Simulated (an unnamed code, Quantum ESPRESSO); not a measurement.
# Thickness dependence of 1T-TiTe2, part 4 of 9

What does each added layer of 1T-TiTe2 bring in screening, and what does it do to the gap?

Quantum ESPRESSO 7.5; plane-wave DFT, PBE, GBRV ultrasoft pseudopotentials; geometry by the unnamed code with PAW datasets.

So far. Step 6 (Potential by pp.x, 1 layer): The slope in the vacuum is 0.100 eV/Å for an applied 0.10 V/Å, as it should be. Step 7 (Bands along a path, 1 layer: no field): By band count these two levels touch or overlap: there is no gap, and they are no band edges.

**9. Relaxation with the unnamed code, 2 layers**

Level of this step: plane-wave DFT, PBE-D3(BJ), unnamed-code PAW (unnamed code).

System of this step: 1T-TiTe2, 2 layers, AA stacking. The cell holds 6 atoms: 4 Te and 2 Ti. Cell: a = 3.750 Å, b = 3.750 Å, c = 27.652 Å, α = 90.0°, β = 90.0°, γ = 120.0°. It derives from TiTe2. Vacuum lies along c.

File input.yaml:

```yaml
crystal:
  lattice:
    - [3.75, 0.0, 0.0]
    - [-1.875, 3.2475952642, 0.0]
    - [0.0, 0.0, 27.6518433063]
  atoms:
    - { symbol: Te, position: [0.6666666667, 0.3333333333, 0.3073936123] }
    - { symbol: Ti, position: [0.0, 0.0, 0.3738615438] }
    - { symbol: Te, position: [0.3333333333, 0.6666666667, 0.4403294753] }
    - { symbol: Te, position: [0.6666666667, 0.3333333333, 0.5596705247] }
    - { symbol: Ti, position: [0.0, 0.0, 0.6261384562] }
    - { symbol: Te, position: [0.3333333333, 0.6666666667, 0.6926063877] }
kpoints:
  mp_grid: { grid: [12, 12, 1] }
hamiltonian:
  xc: pbe
  dispersion: d3bj
scf:
  occupations: { method: fermi_dirac, width: 0.05 }
  convergence: { dr2_threshold: 1.0e-08 }
efield:
  axis: 3
  dipole_correction: true
  ramp_position: 0.97
  ramp_width: 0.04
relax:
  f_tol: 0.01
  cell: { fix: [c, alpha, beta] }
output:
  write_potential: true
  write_density: true
  volumetric_format: npy
```

Launch:

```bash
> dft run input.yaml --threads 4 --pin off --max-ram 16384MiB --backend cpu --events-out ev --progress --plain --runs-dir out
```

Numbers of over 12 decimals in the logs are rounded to 6 here.

The program printed:

```text
[...]
Crystal: 6 atoms, lattice volume = 336.757 Å³
Basis set: ecut = 420 eV, 6609 PW (Γ), exchange–correlation on 54×54×384 points (8 copies of the dense FFT grid, shifted against one another)
Bands: 53, of which v1, the nominal top of the filled ones, is band 44 counted from 1 (43 counted from 0)
Symmetry: 6 space group operations
k-points: 19 of 144 (time reversal used)
[...]
SCF iter   1: F=—  HF=-32925.612169 eV  |F-HF|=—  |Δ(HF+E_count)|=         —  Δρ=2.22e-3  dr2=5.09e-2  ethr=1.77e-3  p=0.000 e·Å  D=3.72e-5 V/Å  ΔV_dip=-0.00 eV  dr2_dipole=1.45e-6  V_vac-E_F(+/−)=4.80/4.80 eV  ⟨swp⟩=8.9  Hψ=4132  notcnv=0
[...]
SCF iter   8: F=-32925.610455 eV  HF=-32925.610455 eV  |F-HF|=2.33e-8  |Δ(HF+E_count)|=   8.52e-8  Δρ=1.50e-6  dr2=6.82e-9  ethr=1.14e-11  p=-0.000 e·Å  D=-6.39e-7 V/Å  ΔV_dip=0.00 eV  dr2_dipole=7.08e-13  V_vac-E_F(+/−)=4.81/4.81 eV  ⟨swp⟩=7.7  Hψ=6423  notcnv=0
SCF 1 converged in 8 iterations: F = -32925.610455 eV  dr2 = 6.82e-9
[...]
relax step   1: F+E_penalty+E_count = -32925.61045470 eV  Δ(F+E_penalty+E_count) = +0.000e0 eV  max|allowed force component| = 8.356e-1 eV/Å  Δτ_max = 0.0000 Å  P = -2.533 GPa  Ω = 336.757 Å³  fix = [c, alpha, beta]  reactions: c -3.350 GPa  (8 SCF iters, accepted)
Crystal: 6 atoms, lattice volume = 325.756 Å³
Basis set: ecut = 420 eV, 6405 PW (Γ), exchange–correlation on 54×54×384 points (8 copies of the dense FFT grid, shifted against one another)
[...]
SCF iter   9: F=-32925.728365 eV  HF=-32925.728365 eV  |F-HF|=3.49e-9  |Δ(HF+E_count)|=   3.60e-8  Δρ=7.44e-7  dr2=1.85e-9  ethr=1.14e-11  p=0.000 e·Å  D=7.22e-7 V/Å  ΔV_dip=-0.00 eV  dr2_dipole=2.63e-12  V_vac-E_F(+/−)=4.86/4.86 eV  ⟨swp⟩=9.2  Hψ=5988  notcnv=0
SCF 2 converged in 9 iterations: F = -32925.728365 eV  dr2 = 1.85e-9
[...]
relax step   2: F+E_penalty+E_count = -32925.72836549 eV  Δ(F+E_penalty+E_count) = -1.179e-1 eV  max|allowed force component| = 8.266e-1 eV/Å  Δτ_max = 0.1944 Å  P = +1.227 GPa  Ω = 325.756 Å³  energy of the carried Pulay correction = +7.485e-4 eV  fix = [c, alpha, beta]  reactions: c +1.797 GPa  (9 SCF iters, accepted)
Crystal: 6 atoms, lattice volume = 323.258 Å³
Basis set: ecut = 420 eV, 6309 PW (Γ), exchange–correlation on 54×54×384 points (8 copies of the dense FFT grid, shifted against one another)
[...]
SCF iter   9: F=-32925.873021 eV  HF=-32925.873021 eV  |F-HF|=6.49e-9  |Δ(HF+E_count)|=   3.45e-8  Δρ=6.12e-7  dr2=9.48e-10  ethr=1.14e-11  p=0.000 e·Å  D=1.25e-6 V/Å  ΔV_dip=-0.00 eV  dr2_dipole=6.35e-17  V_vac-E_F(+/−)=4.79/4.79 eV  ⟨swp⟩=9.0  Hψ=5700  notcnv=0
SCF 3 converged in 9 iterations: F = -32925.873021 eV  dr2 = 9.48e-10
relax step   3: F+E_penalty+E_count = -32925.87302062 eV  Δ(F+E_penalty+E_count) = -1.447e-1 eV  max|allowed force component| = 1.031e-1 eV/Å  Δτ_max = 0.1942 Å  P = -0.240 GPa  Ω = 323.258 Å³  energy of the carried Pulay correction = +9.219e-4 eV  fix = [c, alpha, beta]  reactions: c -0.540 GPa  (9 SCF iters, accepted)
[...]
relax step   4: F+E_penalty+E_count = -32925.88102340 eV  Δ(F+E_penalty+E_count) = -8.003e-3 eV  max|allowed force component| = 5.846e-2 eV/Å  Δτ_max = 0.0463 Å  P = -0.158 GPa  Ω = 323.533 Å³  energy of the carried Pulay correction = +9.027e-4 eV  fix = [c, alpha, beta]  reactions: c -0.382 GPa  (8 SCF iters, accepted)
[...]
relax step   5: F+E_penalty+E_count = -32925.88563080 eV  Δ(F+E_penalty+E_count) = -4.607e-3 eV  max|allowed force component| = 1.616e-2 eV/Å  Δτ_max = 0.0519 Å  P = +0.005 GPa  Ω = 324.206 Å³  energy of the carried Pulay correction = +8.560e-4 eV  fix = [c, alpha, beta]  reactions: c -0.067 GPa  (8 SCF iters, accepted)
[...]
relax step   6: F+E_penalty+E_count = -32925.88609270 eV  Δ(F+E_penalty+E_count) = -4.619e-4 eV  max|allowed force component| = 1.016e-2 eV/Å  Δτ_max = 0.0267 Å  P = +0.009 GPa  Ω = 324.803 Å³  energy of the carried Pulay correction = +8.145e-4 eV  fix = [c, alpha, beta]  reactions: c -0.006 GPa  (7 SCF iters, accepted)
[...]
relax step   7: F+E_penalty+E_count = -32925.88614163 eV  Δ(F+E_penalty+E_count) = -4.893e-5 eV  max|allowed force component| = 2.776e-3 eV/Å  Δτ_max = 0.0047 Å  P = +0.006 GPa  Ω = 325.003 Å³  energy of the carried Pulay correction = +8.006e-4 eV  fix = [c, alpha, beta]  reactions: c +0.003 GPa  (6 SCF iters, accepted)
Basis set: ecut = 420 eV, 6381 PW (Γ), exchange–correlation on 50×50×384 points (8 copies of the dense FFT grid, shifted against one another)
[...]
SCF iter   4: F=-32925.885270 eV  HF=-32925.885270 eV  |F-HF|=6.91e-10  |Δ(HF+E_count)|=   2.33e-9  Δρ=3.94e-7  dr2=1.70e-9  ethr=1.14e-11  p=0.000 e·Å  D=5.51e-7 V/Å  ΔV_dip=-0.00 eV  dr2_dipole=5.38e-13  V_vac-E_F(+/−)=4.82/4.82 eV  ⟨swp⟩=12.2  Hψ=6430  notcnv=0
SCF 8 converged in 4 iterations: F = -32925.885270 eV  dr2 = 1.70e-9
relax step   8: F+E_penalty+E_count = -32925.88527039 eV  Δ(F+E_penalty+E_count) = +8.712e-4 eV  max|allowed force component| = 2.850e-3 eV/Å  Δτ_max = 0.0000 Å  P = +0.008 GPa  Ω = 325.003 Å³  fix = [c, alpha, beta]  reactions: c +0.004 GPa  stress off target by 9.52e-3 GPa on what of the cell is left free  SCF on the basis re-selected at this cell (its energy is not comparable with the rows above)  (4 SCF iters)
basis re-selected at this cell: Δ(F+E_penalty+E_count) = +8.712e-4 eV, ΔP = +0.001 GPa vs the last step (what re-selecting the basis moved, of the pressure what is left beyond the Pulay correction that the steps carried, after the strain that the cell walked since its last selection, with what the two solves' SCF thresholds leave and, on support functions, any second-order correction that the steps lacked; it is no measure of the basis error at this ecutwfc). The dense FFT grid was sized anew with the basis: this SCF ran on 25×25×192 points, the steps before it on 27×27×192, so part of this shift can come from that change (see relax.cell in the input reference). [rest of the remark cut]
SCF converged after 4 iterations
Free energy (F): -32925.885270 eV
[...]
Internal energy: -32925.864955 eV  (E = F + TS)
E sigma→0 (E₀):  -32925.875113 eV
Entropy (-TS):   -0.020316 eV (-3.386 meV/atom)
Fermi energy:    2.627908 eV
Dipole field:    D = 0.000001 V/Å  (p = 0.000002 e·Å, saw-weighted, corrected)
Work function:   Φ+ = 4.8207 eV   Φ− = 4.8207 eV
[...]
--- Forces (eV/Å), atoms counted from 1 ---
  atom   1  Te     0.00000000     0.00000000    -0.00284981
  atom   2  Ti    -0.00000000    -0.00000000     0.00019816
  atom   3  Te    -0.00000000    -0.00000000     0.00157404
  atom   4  Te     0.00000000     0.00000000    -0.00157290
  atom   5  Ti     0.00000000     0.00000000    -0.00019822
  atom   6  Te    -0.00000000    -0.00000000     0.00284843
  max |Σ_I F_I| component: 2.84e-7 eV/Å
--- Stress (GPa, compression-positive) ---
        0.009521      -0.000000      -0.000000
       -0.000000       0.009521       0.000000
       -0.000000       0.000000       0.003992
  P = ⅓ Tr σ = 0.0077 GPa (0.077 kbar)
--- Band table (eV; the first three rows and the last of 19) ---
  k-point 0: bands = [... 40 lower, 2.9829, 3.1075, 3.1075, 3.1139, 3.1139, 3.6355, 3.7777, 3.7777, ... 5 higher]
  k-point 1: bands = [... 40 lower, 2.5553, 2.6667, 2.8433, 2.9057, 3.0071, 3.3003, 3.8592, 3.9451, ... 5 higher]
  k-point 2: bands = [... 40 lower, 1.5411, 2.1419, 2.4313, 2.5487, 2.9191, 3.1368, 3.8234, 4.0888, ... 5 higher]
  k-point 18: bands = [... 40 lower, 0.4165, 0.4165, 0.7512, 0.7512, 3.7596, 3.7596, 3.8245, 3.8298, ... 5 higher]
--- Relaxed structure (7 steps of the walk, 7 accepted, 1 SCFs on fresh bases) ---
[...]
cell:  # Å, volume = 325.0030 Å³
    - [3.683972, 0, 0]
    - [-1.841986, 3.190413, 0]
    - [0, 0, 27.6518433063]
  atoms:
    - { symbol: Te, position: [0.666667, 0.333333, 0.319632] }
    - { symbol: Ti, position: [1.0659916084438791e-17, 3.0456903098396522e-18, 0.383527] }
    - { symbol: Te, position: [0.333333, 0.666667, 0.446251] }
    - { symbol: Te, position: [0.666667, 0.333333, 0.553749] }
    - { symbol: Ti, position: [-1.0659916391697547e-17, -3.0456903976278666e-18, 0.616473] }
    - { symbol: Te, position: [0.333333, 0.666667, 0.680368] }
```

The job ended after 63 s (4 threads of Arm Neoverse V1, shared host; peak memory 0.82 GiB).

Relaxation path:

| step | energy less that of the first step (eV) | largest force component (eV/Å) | pressure (GPa) | volume (Å³) |
| --- | --- | --- | --- | --- |
| 1 | 0.0000 | 0.8356 | -2.53 | 336.76 |
| 2 | -0.1179 | 0.8266 | 1.23 | 325.76 |
| 3 | -0.2626 | 0.1031 | -0.24 | 323.26 |
| 4 | -0.2706 | 0.0585 | -0.16 | 323.53 |
| 5 | -0.2752 | 0.0162 | 0.00 | 324.21 |
| 6 | -0.2756 | 0.0102 | 0.01 | 324.80 |
| 7 | -0.2757 | 0.0028 | 0.01 | 325.00 |
| 8* | -0.2748 | 0.0029 | 0.01 | 325.00 |

Relaxation steps marked * repeat the geometry before them on a plane-wave basis chosen anew for their cell, so energy and pressure can jump there.

| cell as run | before | after | change |
| --- | --- | --- | --- |
| a (Å) | 3.750 | 3.684 | -1.8 % |
| b (Å) | 3.750 | 3.684 | -1.8 % |

The atoms that moved most (Å, along periodic axes as changes of fractional coordinates times the final cell, across vacuum about the mean position):

| atom | dx | dy | dz | length |
| --- | --- | --- | --- | --- |
| Te1 | 0.000 | 0.000 | 0.338 | 0.338 |
| Te6 | 0.000 | 0.000 | -0.338 | 0.338 |
| Ti5 | 0.000 | 0.000 | -0.267 | 0.267 |
| Ti2 | 0.000 | 0.000 | 0.267 | 0.267 |
| Te4 | 0.000 | 0.000 | -0.164 | 0.164 |
| Te3 | 0.000 | 0.000 | 0.164 | 0.164 |

Final coordinates:

```xyz
6
Lattice="3.6840 0.0000 0.0000 -1.8420 3.1904 0.0000 0.0000 0.0000 27.6518" Properties=species:S:1:pos:R:3
Te    1.8420    1.0635    8.8384
Ti    0.0000    0.0000   10.6052
Te    0.0000    2.1269   12.3397
Te    1.8420    1.0635   15.3122
Ti    0.0000    0.0000   17.0466
Te    0.0000    2.1269   18.8134
```

Read from the output:

- free energy: -32925.8853 eV
- energy at zero smearing: -32925.8751 eV
- smearing term TS: 0.02032 eV
- Fermi energy: 2.628 eV
- work function of the upper face: 4.821 eV
- work function of the lower face: 4.821 eV
- dipole along the normal: 2.38e-6 e·Å

**10. Ground state, 2 layers: no field**

Level of this step: plane-wave DFT, PBE, GBRV ultrasoft pseudopotentials (Quantum ESPRESSO 7.5).

File n2.f0.in:

```
&control
  prefix = 'n2.f0'
  outdir = './out'
  pseudo_dir = './pseudo'
  calculation = 'scf'
  tprnfor = .true.
  tefield = .true.
  dipfield = .true.
/
&system
  ibrav = 0
  nat = 6
  ntyp = 2
  ecutwfc = 40
  ecutrho = 200
  occupations = 'smearing'
  smearing = 'fd'
  degauss = 0.004
  edir = 3
  emaxpos = 0.97
  eopreg = 0.04
  eamp = 0.0
  nbnd = 28
/
&electrons
  conv_thr = 1e-09
  mixing_beta = 0.4
  electron_maxstep = 120
  mixing_mode = 'plain'
/
ATOMIC_SPECIES
  Te  127.6000  te_pbe_v1.uspp.F.UPF
  Ti  47.8670  ti_pbe_v1.4.uspp.F.UPF
CELL_PARAMETERS angstrom
  3.68397176479371 0.00000000000000 -0.00000000000000
  -1.84198588239685 3.19041313513594 0.00000000000000
  -0.00000000000000 0.00000000000000 27.65184330630000
ATOMIC_POSITIONS crystal
  Te  0.666666666667 0.333333333333 0.319631630400
  Ti  0.000000000000 0.000000000000 0.383527272001
  Te  0.333333333333 0.666666666667 0.446250763752
  Te  0.666666666667 0.333333333333 0.553749235482
  Ti  -0.000000000000 -0.000000000000 0.616472727720
  Te  0.333333333333 0.666666666667 0.680368370645
K_POINTS automatic
  12 12 1 0 0 0
```

Launch:

```bash
> OMP_NUM_THREADS=1 mpirun -n 4 pw.x -nk 4 -in n2.f0.in > n2.f0.out
```

The program printed:

```text
[banner, memory and clock lines left out]
Program PWSCF v.7.5 starts
[...]
number of electrons       =        48.00
     number of Kohn-Sham states=           28
     kinetic-energy cutoff     =      40.0000  Ry
     charge density cutoff     =     200.0000  Ry
[...]
number of k points=    74  Fermi-Dirac smearing, width (Ry)=  0.0040
[...]
Dense  grid:   104911 G-vectors     FFT dimensions: (  32,  32, 240)
[...]
negative rho (up, down):  6.597E-03 0.000E+00
[...]
Starting wfcs are   36 randomized atomic wfcs
[...]
negative rho (up, down):  5.627E-03 0.000E+00
[...]
estimated scf accuracy    <       2.35486552 Ry
[...]
negative rho (up, down):  4.754E-03 0.000E+00
[...]
estimated scf accuracy    <       6.68186720 Ry
[...]
negative rho (up, down):  4.687E-03 0.000E+00
[...]
estimated scf accuracy    <       0.98711005 Ry
[...]
negative rho (up, down):  4.063E-03 0.000E+00
[...]
estimated scf accuracy    <       0.81734760 Ry
[...]
negative rho (up, down):  3.992E-03 0.000E+00
[...]
estimated scf accuracy    <       1.73785856 Ry
[...]
negative rho (up, down):  4.088E-03 0.000E+00
[...]
estimated scf accuracy    <       1.87095540 Ry
[...]
negative rho (up, down):  6.472E-03 0.000E+00
[...]
estimated scf accuracy    <       1.67616312 Ry
[...]
negative rho (up, down):  6.491E-03 0.000E+00
[...]
estimated scf accuracy    <      31.62187467 Ry
[...]
negative rho (up, down):  6.369E-03 0.000E+00
[...]
estimated scf accuracy    <      20.08872781 Ry
[...]
negative rho (up, down):  6.509E-03 0.000E+00
[...]
estimated scf accuracy    <       9.52492974 Ry
[...]
negative rho (up, down):  6.646E-03 0.000E+00
[...]
estimated scf accuracy    <       9.41341530 Ry
[...]
negative rho (up, down):  5.489E-03 0.000E+00
[...]
estimated scf accuracy    <       9.27794451 Ry
[...]
negative rho (up, down):  5.241E-03 0.000E+00
[...]
estimated scf accuracy    <       0.15068853 Ry
[...]
negative rho (up, down):  5.292E-03 0.000E+00
[...]
estimated scf accuracy    <       0.37259427 Ry
[...]
negative rho (up, down):  5.314E-03 0.000E+00
[...]
estimated scf accuracy    <       0.28821067 Ry
[...]
negative rho (up, down):  5.425E-03 0.000E+00
[...]
estimated scf accuracy    <       0.09828401 Ry
[...]
negative rho (up, down):  5.621E-03 0.000E+00
[...]
estimated scf accuracy    <       0.06300225 Ry
[...]
negative rho (up, down):  5.625E-03 0.000E+00
[...]
estimated scf accuracy    <       0.08956477 Ry
[...]
negative rho (up, down):  5.653E-03 0.000E+00
[...]
estimated scf accuracy    <       0.02800519 Ry
[...]
negative rho (up, down):  5.706E-03 0.000E+00
[...]
estimated scf accuracy    <       0.01418524 Ry
[...]
negative rho (up, down):  5.703E-03 0.000E+00
[...]
estimated scf accuracy    <       0.00090030 Ry
[...]
negative rho (up, down):  5.714E-03 0.000E+00
[...]
estimated scf accuracy    <       0.00237259 Ry
[...]
negative rho (up, down):  5.715E-03 0.000E+00
[...]
estimated scf accuracy    <       0.00322141 Ry
[...]
negative rho (up, down):  5.711E-03 0.000E+00
[...]
estimated scf accuracy    <       0.00052443 Ry
[...]
negative rho (up, down):  5.714E-03 0.000E+00
[...]
estimated scf accuracy    <       0.00043539 Ry
[...]
negative rho (up, down):  5.716E-03 0.000E+00
[...]
estimated scf accuracy    <       0.00021281 Ry
[...]
negative rho (up, down):  5.717E-03 0.000E+00
[...]
estimated scf accuracy    <       0.00000976 Ry
[...]
negative rho (up, down):  5.719E-03 0.000E+00
[...]
estimated scf accuracy    <       0.00001884 Ry
[...]
negative rho (up, down):  5.720E-03 0.000E+00
[...]
estimated scf accuracy    <       0.00000460 Ry
[...]
negative rho (up, down):  5.720E-03 0.000E+00
[...]
estimated scf accuracy    <       0.00000205 Ry
[...]
negative rho (up, down):  5.720E-03 0.000E+00
[...]
estimated scf accuracy    <       0.00000010 Ry
[...]
negative rho (up, down):  5.720E-03 0.000E+00
[...]
estimated scf accuracy    <       0.00000068 Ry
[...]
negative rho (up, down):  5.720E-03 0.000E+00
[...]
estimated scf accuracy    <       0.00000034 Ry
[...]
negative rho (up, down):  5.720E-03 0.000E+00
[...]
Total length         50.1642 bohr
[...]
estimated scf accuracy    <          8.7E-09 Ry
[...]
negative rho (up, down):  5.720E-03 0.000E+00
[...]
Computed dipole along edir(3) :
        Dipole                0.0001 Ry au,          0.0002 Debye
        Dipole field          0.0000 Ry au,
        Potential amp.       -0.0000 Ry
        Total length         50.1642 bohr
[...]
the Fermi energy is     1.5015 ev
!    total energy              =    -344.79933269 Ry
     estimated scf accuracy    <          9.1E-10 Ry
     smearing contrib. (-TS)   =      -0.00174264 Ry
     internal energy E=F+TS    =    -344.79759005 Ry
[...]
one-electron contribution =   -2042.83797473 Ry
     hartree contribution      =    1025.82226207 Ry
     xc contribution           =     -94.02419726 Ry
     ewald contribution        =     766.24231988 Ry
     electric field correction =       0.00000000 Ry
     convergence has been achieved in  35 iterations
     negative rho (up, down):  5.720E-03 0.000E+00
[...]
Total force =     0.009429     Total SCF correction =     0.000071
[...]
```

This step gave:

| Property | Result |
| --- | --- |
| free energy | -4691.2339 eV |
| energy at zero smearing | -4691.2221 eV |
| Fermi energy | 1.502 eV |
| dipole along the normal | 4.16e-5 e·Å |
| valence top, on the run's zero | 1.994 eV |
| conduction bottom, on the run's zero | 1.235 eV |

By band count these two levels touch or overlap: there is no gap, and they are no band edges.

**11. Electrostatic potential, 2 layers**

File n2.f0.pot.in:

```
&inputpp
  prefix = 'n2.f0'
  outdir = './out'
  filplot = 'n2.f0.pot.dat'
  plot_num = 11
/
```

Launch:

```bash
> OMP_NUM_THREADS=1 mpirun -n 4 pp.x -in n2.f0.pot.in > n2.f0.pot.out
```

Numbers from this step:

| Property | Result |
| --- | --- |
| work function of the upper face | 4.810 eV |
| slope of the potential above | 7.89e-5 eV/Å |
| upper vacuum line continued to the top atoms, over the Fermi level | 4.810 eV |
| work function of the lower face | 4.811 eV |
| slope of the potential below | -5.96e-5 eV/Å |
| lower vacuum line continued to the bottom atoms, over the Fermi level | 4.811 eV |

(Part 4 of 9 ends here.)

[Logs are printed without paths, hosts, clocks, repeated set-up lines and the standing remarks that a program may print on its own settings, such as how far it seeks lower states.]

[Hosts, paths, dates, database ids (printed as entryN), source tags and the programs' standing remarks are cut or masked in the printed files.]

[Maps of the electrostatic potential energy from the unnamed code leave out the sawtooth potential of an applied field or a dipole correction, so their vacuum need not be flat; planar profiles and work functions include it.]
